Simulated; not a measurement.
# SiC/AlN/ZrN: a contact from a semiconductor to a metal, part 4 of 5

Aim: where the metal's Fermi level sits in the semiconductor's gap in SiC/AlN/ZrN, and what the stack passes. The semiconductor is SiC zinc blende(111), undoped, with its far face capped by hydrogen, and the metal is ZrN rock salt(111), with AlN wurtzite(0001) between them (whole bilayers). After relaxation the nearest pair at the metal is Zr–Al at 3.04 Å, at a slant. The common net has a side of 3.114 Å, which strains the semiconductor by +0.5 %, the layer between by -0.5 % and the metal by -4.3 %, against typed lattice constants near PBE's. The first steps treat the bulk crystals alone.

PBE DFT, plane waves, PAW files (the session's first sound run).

So far, transmission at the Fermi level (a spin, zone mean): step 5 (the contact's transmission, atomic planes in the barrier 4 …) 1.0e-4. Also channels of the lower lead: step 5 0.0278.

## 6. T(E) from the semiconductor into the metal, atomic planes in the barrier 8, gap between the electrodes 12.57 Å

Level of this step: PBE DFT, plane waves, PAW files; ballistic transmission by layer matching between semi-infinite leads.

System of this step: SiC/AlN/ZrN. The cell holds 36 atoms: 7 C, 7 Si, 10 N, 4 Al, 7 Zr and 1 H. Cell: a = 3.114 Å, b = 3.114 Å, c = 59.869 Å, α = 90.0°, β = 90.0°, γ = 120.0°. Regions: left electrode, 14 atoms (7 C and 7 Si); barrier, 8 atoms (4 N and 4 Al); right electrode, 13 atoms (7 Zr and 6 N). Vacuum lies along c.

A thicker layer between them.

Input file input.yaml:

```yaml
crystal:
  lattice:
    - [3.114, 0.0, 0.0]
    - [-1.557, 2.6968031074, 0.0]
    - [0.0, 0.0, 59.8689243021]
  atoms:
    - { symbol: C, position: [0.66666667, 0.33333333, 0.135295566] }
    - { symbol: Si, position: [0.0, 0.0, 0.1457947573] }
    - { symbol: C, position: [0.0, 0.0, 0.177486806] }
    - { symbol: Si, position: [0.33333333, 0.66666667, 0.1879859973] }
    - { symbol: C, position: [0.33333333, 0.66666667, 0.2196780461] }
    - { symbol: Si, position: [0.66666667, 0.33333333, 0.2301772374] }
    - { symbol: C, position: [0.66666667, 0.33333333, 0.2618692861] }
    - { symbol: Si, position: [0.0, 0.0, 0.2723684774] }
    - { symbol: C, position: [0.0, 0.0, 0.3040605262] }
    - { symbol: Si, position: [0.33333333, 0.66666667, 0.3145597174] }
    - { symbol: C, position: [0.33333333, 0.66666667, 0.3462517662] }
    - { symbol: Si, position: [0.66666667, 0.33333333, 0.3567509575] }
    - { symbol: C, position: [0.66666667, 0.33333333, 0.3887266067] }
    - { symbol: Si, position: [0.0, 0.0, 0.398380539] }
    - { symbol: "N", position: [0.0, 0.0, 0.4287293808] }
    - { symbol: Al, position: [0.33333333, 0.66666667, 0.4398380668] }
    - { symbol: "N", position: [0.33333333, 0.66666667, 0.4710844494] }
    - { symbol: Al, position: [0.0, 0.0, 0.482277306] }
    - { symbol: "N", position: [0.0, 0.0, 0.5135198747] }
    - { symbol: Al, position: [0.33333333, 0.66666667, 0.5246903608] }
    - { symbol: "N", position: [0.33333333, 0.66666667, 0.5559142913] }
    - { symbol: Al, position: [0.0, 0.0, 0.56742715] }
    - { symbol: Zr, position: [0.33333333, 0.66666667, 0.6082805094] }
    - { symbol: "N", position: [0.66666667, 0.33333333, 0.6312619672] }
    - { symbol: Zr, position: [0.0, 0.0, 0.6537632398] }
    - { symbol: "N", position: [0.33333333, 0.66666667, 0.6766947064] }
    - { symbol: Zr, position: [0.66666667, 0.33333333, 0.699626173] }
    - { symbol: "N", position: [0.0, 0.0, 0.7225576396] }
    - { symbol: Zr, position: [0.33333333, 0.66666667, 0.7454891063] }
    - { symbol: "N", position: [0.66666667, 0.33333333, 0.7684205729] }
    - { symbol: Zr, position: [0.0, 0.0, 0.7913520395] }
    - { symbol: "N", position: [0.33333333, 0.66666667, 0.8142835061] }
    - { symbol: Zr, position: [0.66666667, 0.33333333, 0.8372149727] }
    - { symbol: "N", position: [0.0, 0.0, 0.8601464393] }
    - { symbol: Zr, position: [0.33333333, 0.66666667, 0.8830779059] }
    - { symbol: H, position: [0.66666667, 0.33333333, 0.1169220941] }
kpoints:
  mp_grid: { grid: [12, 12, 1] }
scf:
  occupations: { method: fermi_dirac, width: 0.1 }
  max_iter: 150
hamiltonian:
  xc: pbe
efield:
  axis: 3
  dipole_correction: true
output:
  transmission:
    kmesh: [18, 18]
    e_range: [-2.5, 2.5]
    de: 0.05
    leads: [[5, 7], [28, 30]]
  dos: { projected: true, e_range: [-6, 5], de: 0.05 }
  write_potential: true
  write_density: true
  volumetric_format: npy
```

On the command line:

```console
$ dft run input.yaml --threads 4 --pin off --max-ram 16384MiB --backend cpu --events-out ev --progress --plain --runs-dir out
```

Numbers of over 12 decimals in the logs are rounded to 6 here.

Log:

```text
[...]
Crystal: 36 atoms, lattice volume = 502.770 Å³
Basis set: ecut = 420 eV, 9765 PW (Γ)
Bands: 138, of which v1, the nominal top of the filled ones, is band 102 counted from 1 (101 counted from 0)
Symmetry: 6 space group operations
[...]
k-points: 19 of 144 (time reversal used)
[...]
SCF iter   1: F=—  HF=-41533.450350 eV  |F-HF|=—  |Δ(HF+E_count)|=         —  Δρ=1.05e-2  dr2=9.53e1  ethr=1.77e-3  p=-0.056 e·Å  D=-2.00e-2 V/Å  ΔV_dip=1.20 eV  dr2_dipole=4.63e1  V_vac-E_F(+/−)=5.14/4.06 eV  ⟨swp⟩=8.9  Hψ=13524  notcnv=0  defer=183
[...]
SCF iter  14: F=-41532.511390 eV  HF=-41532.511390 eV  |F-HF|=5.86e-8  |Δ(HF+E_count)|=   7.55e-8  Δρ=1.78e-6  dr2=5.41e-8  ethr=4.93e-11  p=-0.079 e·Å  D=-2.85e-2 V/Å  ΔV_dip=1.70 eV  dr2_dipole=1.67e-8  V_vac-E_F(+/−)=4.42/2.76 eV  ⟨swp⟩=22.7  Hψ=14344  notcnv=0
[...]
SCF 1 converged in 14 iterations: F = -41532.511390 eV  dr2 = 5.41e-8
[...]
transmission: 201 of 1998 steps passed
transmission: 402 of 1998 steps passed
[...]
transmission: 1998 of 1998 steps passed
[...]
SCF converged after 14 iterations
Free energy (F): -41532.511390 eV
[...]
Internal energy: -41532.300520 eV  (E = F + TS)
E sigma→0 (E₀):  -41532.405955 eV
Entropy (-TS):   -0.210871 eV (-5.858 meV/atom)
Fermi energy:    9.913872 eV
Dipole field:    D = -0.028348 V/Å  (p = -0.078764 e·Å, saw-weighted, corrected)
Work function:   Φ+ = 4.4127 eV (in doubt: plateau slope 3.2e-1 eV/Å)   Φ− = 2.7674 eV
[...]
--- Band table (eV; the first three rows and the last of 19) ---
  k-point 0: bands = [... 98 lower, 9.1398, 9.4387, 9.8415, 9.9396, 9.9396, 10.2972, 10.2972, 10.4268, ... 32 higher]
  k-point 1: bands = [... 98 lower, 9.1947, 9.4488, 9.6128, 9.9389, 10.1239, 10.1741, 10.4499, 10.4553, ... 32 higher]
  k-point 2: bands = [... 98 lower, 8.7615, 9.1256, 9.5763, 9.8881, 10.1435, 10.5504, 10.6574, 10.6659, ... 32 higher]
  k-point 18: bands = [... 98 lower, 9.7262, 9.8867, 10.9017, 10.9328, 10.9409, 11.0714, 11.5416, 11.5629, ... 32 higher]
--- Transmission ---
  basis      : 73 plane waves across, 54 finite elements along
  points     : 37, standing for a mesh of 18 x 18
[...]
channels       : 2.777778e-2 a spin
[...]
slowest decay  : 0.0716 /Å at (0.4444, 0.0556)
[...]
channels       : 1.203704e0 a spin
[...]
slowest decay  : 0.0175 /Å at (0.2778, 0.2778)
  junction   : crystal 0 to crystal 1, 16.94 to 44.46 Å
    transmission   : 4.743842e-6 a spin
[...]
```

Run time: 2.7 min. Hardware: 4 threads of Arm Neoverse V2, shared host; peak memory 2.6 GiB; 10 min of CPU time.

This step gave:

```
free energy                                         : -41532.5114 eV
Fermi energy                                        : 9.914 eV
transmission at the Fermi level (a spin, zone mean) : 4.74e-6
potential step in the lower lead                    : 124.7 meV
potential step in the upper lead                    : 42.1 meV
```

One spin. Table of transmission, zone mean by energy, zero at the Fermi level:

| energy (eV) | transmission, zone mean |
| --- | --- |
| -2.400 | 5.1e-6 |
| -2.200 | 1.5e-6 |
| -2.000 | 2.4e-6 |
| -1.800 | 0 |
| -1.600 | 0 |
| -1.400 | 0 |
| -1.200 | 0 |
| -1.000 | 0 |
| -0.800 | 0 |
| -0.600 | 0 |
| -0.400 | 0 |
| -0.200 | 0 |
| 0.000 | 4.7e-6 |
| 0.200 | 2.9e-5 |
| 0.400 | 9.5e-5 |
| 0.600 | 2.4e-4 |
| 0.800 | 5.9e-4 |
| 1.000 | 0.00161 |
| 1.200 | 0.00447 |
| 1.400 | 0.0117 |
| 1.600 | 0.0196 |
| 1.800 | 0.0248 |
| 2.000 | 0.0449 |
| 2.200 | 0.0993 |
| 2.400 | 0.118 |

One spin. Table of open channels, zone mean by energy, zero at the Fermi level:

```
energy (eV)  lower lead  upper lead
      -2.50       0.972       0.194
      -2.35        0.75       0.231
      -2.25       0.657       0.287
      -2.10       0.509       0.324
      -1.95       0.435       0.417
      -1.80       0.287       0.417
      -1.70       0.157       0.454
      -1.55      0.0401       0.565
      -1.40           0       0.620
      -1.30           0       0.657
      -1.15           0       0.698
      -1.00           0       0.772
      -0.90           0       0.901
      -0.75           0       0.957
      -0.60           0       0.994
      -0.45           0        1.03
      -0.35           0        1.05
      -0.20           0        1.09
      -0.05     0.00926        1.17
       0.00      0.0278        1.20
       0.05      0.0278        1.24
       0.20      0.0648        1.35
       0.35       0.120        1.48
       0.45       0.120        1.48
       0.60       0.176        1.52
       0.75       0.176        1.61
       0.90       0.231        1.61
       1.00       0.306        1.59
       1.15       0.306        1.52
       1.30       0.343        1.69
       1.40       0.398        1.63
       1.55       0.472        1.70
       1.70       0.528        1.69
       1.80       0.565        1.65
       1.95       0.602        1.80
       2.10       0.639        1.95
       2.25        0.75        2.02
       2.35       0.806        2.00
       2.50       0.898        1.87
```

Transmission over k1 and k2. At 0.0000 eV from the Fermi level.

Ten even steps from '_' (0.00 × 1e-4) to '@' (2.08 × 1e-4):
```
__##______________##________________
____________________________________
____________________________________
____________________________________
____________________________________
____________________________________
____________________________________
____________________________________
@@##______________________________##
____________________________________
____________________________________
____________________________________
____________________________________
____________________________________
____________________________________
____________________________________
__________________##______________##
@@________________@@________________
```
Columns: k1 (b1) from -0.5 to 0.444; rows upwards: k2 (b2) from -0.5 to 0.444.

Projected DOS an atom over height of the atomic layer and energy from the Fermi level. Layers: H C Si C Si C Si C Si C Si C Si C Si N Al N Al N Al N Al Zr N Zr N Zr N Zr N Zr N Zr N Zr; projections on atoms miss part of the total, and the computed bands can run out at the top of the range; a column is the mean of 3 neighbouring layers, the last of those left over.

Ten even steps from '0' (0.00 states/eV) to '9' (1.71 states/eV), each cell a mean:
```
111011022423
111110123645
112121223646
112111233425
001112223535
000012122425
000000022324
000000022213
000000011212
000000011214
000000010214
000000010113
000000041102
000000031001
121100000000
132200010000
132310120010
232322332221
132323534343
132325229896
121224228576
212224124343
```
Columns: height of the atomic layer (Å) from 7.94 to 51.5 (not evenly spaced); rows upwards: energy from the Fermi level (eV) from -6 to 5.

The semiconductor's channels close between -1.50 and -0.15 eV. In the worse lead the potential repeats within 125 meV, which the program flags as too much for a lead, so a field runs through the lead, as a polar stacking gives, or the lead is short. At one or more of this run's solves the program warned of density in the dipole ramp over its bound, where dipole, forces and levels can be off.

## 7. The contact's transmission, atomic planes in the barrier 12, gap between the electrodes 17.65 Å

System of this step: SiC/AlN/ZrN. The cell holds 40 atoms: 7 C, 7 Si, 12 N, 6 Al, 7 Zr and 1 H. Its edges and angles: a = 3.114 Å, b = 3.114 Å, c = 64.948 Å, α = 90.0°, β = 90.0°, γ = 120.0°. Regions: left electrode, 14 atoms (7 C and 7 Si); barrier, 12 atoms (6 N and 6 Al); right electrode, 13 atoms (7 Zr and 6 N). Vacuum lies along c.

A thicker layer between them.

Input file input.yaml:

```yaml
crystal:
  lattice:
    - [3.114, 0.0, 0.0]
    - [-1.557, 2.6968031074, 0.0]
    - [0.0, 0.0, 64.9475956828]
  atoms:
    - { symbol: C, position: [0.66666667, 0.33333333, 0.1247159331] }
    - { symbol: Si, position: [0.0, 0.0, 0.1343941249] }
    - { symbol: C, position: [0.0, 0.0, 0.163607968] }
    - { symbol: Si, position: [0.33333333, 0.66666667, 0.1732861598] }
    - { symbol: C, position: [0.33333333, 0.66666667, 0.2025000029] }
    - { symbol: Si, position: [0.66666667, 0.33333333, 0.2121781947] }
    - { symbol: C, position: [0.66666667, 0.33333333, 0.2413920377] }
    - { symbol: Si, position: [0.0, 0.0, 0.2510702295] }
    - { symbol: C, position: [0.0, 0.0, 0.2802840726] }
    - { symbol: Si, position: [0.33333333, 0.66666667, 0.2899622644] }
    - { symbol: C, position: [0.33333333, 0.66666667, 0.3191761075] }
    - { symbol: Si, position: [0.66666667, 0.33333333, 0.3288542993] }
    - { symbol: C, position: [0.66666667, 0.33333333, 0.3583295663] }
    - { symbol: Si, position: [0.0, 0.0, 0.3672285954] }
    - { symbol: "N", position: [0.0, 0.0, 0.3952042654] }
    - { symbol: Al, position: [0.33333333, 0.66666667, 0.4054442916] }
    - { symbol: "N", position: [0.33333333, 0.66666667, 0.4342473181] }
    - { symbol: Al, position: [0.0, 0.0, 0.444564933] }
    - { symbol: "N", position: [0.0, 0.0, 0.4733644438] }
    - { symbol: Al, position: [0.33333333, 0.66666667, 0.4836614376] }
    - { symbol: "N", position: [0.33333333, 0.66666667, 0.5124437675] }
    - { symbol: Al, position: [0.0, 0.0, 0.5227613824] }
    - { symbol: "N", position: [0.0, 0.0, 0.5515608932] }
    - { symbol: Al, position: [0.33333333, 0.66666667, 0.561857887] }
    - { symbol: "N", position: [0.33333333, 0.66666667, 0.5906402169] }
    - { symbol: Al, position: [0.0, 0.0, 0.601252811] }
    - { symbol: Zr, position: [0.33333333, 0.66666667, 0.6389115827] }
    - { symbol: "N", position: [0.66666667, 0.33333333, 0.6600959721] }
    - { symbol: Zr, position: [0.0, 0.0, 0.6808377251] }
    - { symbol: "N", position: [0.33333333, 0.66666667, 0.7019760325] }
    - { symbol: Zr, position: [0.66666667, 0.33333333, 0.7231143398] }
    - { symbol: "N", position: [0.0, 0.0, 0.7442526471] }
    - { symbol: Zr, position: [0.33333333, 0.66666667, 0.7653909545] }
    - { symbol: "N", position: [0.66666667, 0.33333333, 0.7865292618] }
    - { symbol: Zr, position: [0.0, 0.0, 0.8076675692] }
    - { symbol: "N", position: [0.33333333, 0.66666667, 0.8288058765] }
    - { symbol: Zr, position: [0.66666667, 0.33333333, 0.8499441838] }
    - { symbol: "N", position: [0.0, 0.0, 0.8710824912] }
    - { symbol: Zr, position: [0.33333333, 0.66666667, 0.8922207985] }
    - { symbol: H, position: [0.66666667, 0.33333333, 0.1077792015] }
kpoints:
  mp_grid: { grid: [12, 12, 1] }
scf:
  occupations: { method: fermi_dirac, width: 0.1 }
  max_iter: 150
hamiltonian:
  xc: pbe
efield:
  axis: 3
  dipole_correction: true
output:
  transmission:
    kmesh: [18, 18]
    e_range: [-2.5, 2.5]
    de: 0.05
    leads: [[5, 7], [32, 34]]
  dos: { projected: true, e_range: [-6, 5], de: 0.05 }
  write_potential: true
  write_density: true
  volumetric_format: npy
```

Log:

```text
[...]
Crystal: 40 atoms, lattice volume = 545.420 Å³
Basis set: ecut = 420 eV, 10585 PW (Γ)
Bands: 150, of which v1, the nominal top of the filled ones, is band 110 counted from 1 (109 counted from 0)
Symmetry: 6 space group operations
[...]
k-points: 19 of 144 (time reversal used)
[...]
points     : 37, standing for a mesh of 18 x 18
[...]
channels       : 2.777778e-2 a spin
[...]
slowest decay  : 0.0724 /Å at (0.4444, 0.0556)
[...]
channels       : 1.203704e0 a spin
[...]
slowest decay  : 0.0179 /Å at (0.2778, 0.2778)
  junction   : crystal 0 to crystal 1, 16.94 to 49.54 Å
    transmission   : 2.438270e-7 a spin
[...]
[key lines of the parts left out:]
SCF converged after 15 iterations
Free energy (F): -43380.954311 eV
Fermi energy:    9.918403 eV
Dipole field:    D = -0.026036 V/Å  (p = -0.078478 e·Å, saw-weighted, corrected)
Work function:   Φ+ = 4.3824 eV (in doubt: plateau slope 4.8e-1 eV/Å)   Φ− = 2.7702 eV
```

It took 3.1 min on 4 threads; peak memory 3 GiB.

The semiconductor's channels close between -1.50 and -0.15 eV. In the worse lead the potential repeats within 124 meV, which the program flags as too much for a lead, so a field runs through the lead, as a polar stacking gives, or the lead is short. At one or more of this run's solves the program warned of density in the dipole ramp over its bound, where dipole, forces and levels can be off.

## 8. Comparing the runs

Times are for 4 threads of Arm Neoverse V2, shared host. The series side by side:

```
no.  gap between the electrodes (Å)  potential step in the lower lead (meV)     time  memory (GiB)
  1                            7.49                                   126.7  2.4 min           2.3
  2                           12.57                                   124.7  2.7 min           2.6
  3                           17.65                                   123.7  3.1 min           3.0
```

The runs together. The transmission, zone mean by energy, zero at the Fermi level:

```
energy (eV)     7.49    12.57    17.65
      -2.50   2.5e-4   3.0e-6   4.3e-8
      -2.35   3.8e-4   3.8e-6   3.9e-8
      -2.15   1.1e-4   9.8e-7   7.8e-9
      -2.00   6.6e-4   2.4e-6   4.0e-8
      -1.80        0        0        0
      -1.65        0        0        0
      -1.45        0        0        0
      -1.30        0        0        0
      -1.10        0        0        0
      -0.95        0        0        0
      -0.80        0        0        0
      -0.60        0        0        0
      -0.45        0        0        0
      -0.25        0        0        0
      -0.10   3.9e-5   8.6e-7   7.6e-8
       0.00   1.0e-4   4.7e-6   2.4e-7
       0.10   2.0e-4   1.5e-5   6.9e-7
       0.25   2.6e-4   3.7e-5   1.6e-6
       0.45   6.3e-4   1.2e-4   4.6e-6
       0.60  0.00108   2.4e-4   1.0e-5
       0.80  0.00270   5.9e-4   2.9e-5
       0.95  0.00693  0.00125   6.9e-5
       1.10   0.0174  0.00266   1.8e-4
       1.30   0.0494  0.00743   6.9e-4
       1.45   0.0601   0.0141  0.00195
       1.65   0.0703   0.0211  0.00912
       1.70   0.0780   0.0252  0.00454
       1.80   0.0636   0.0248  0.00853
       1.95   0.0969   0.0398   0.0219
       2.00   0.0776   0.0449   0.0256
       2.15   0.0809   0.0993   0.0490
       2.35    0.142    0.113   0.0198
       2.40    0.143    0.118   0.0186
       2.50    0.141    0.121   0.0351
```

(Continued in part 5 of 5.)

[Logs are printed without paths, hosts, clocks, repeated set-up lines and the standing remarks that a program may print on its own settings, such as how far it seeks lower states.]

[Hosts, paths, dates, database ids (printed as entryN), source tags and the programs' standing remarks are cut or masked in the printed files.]
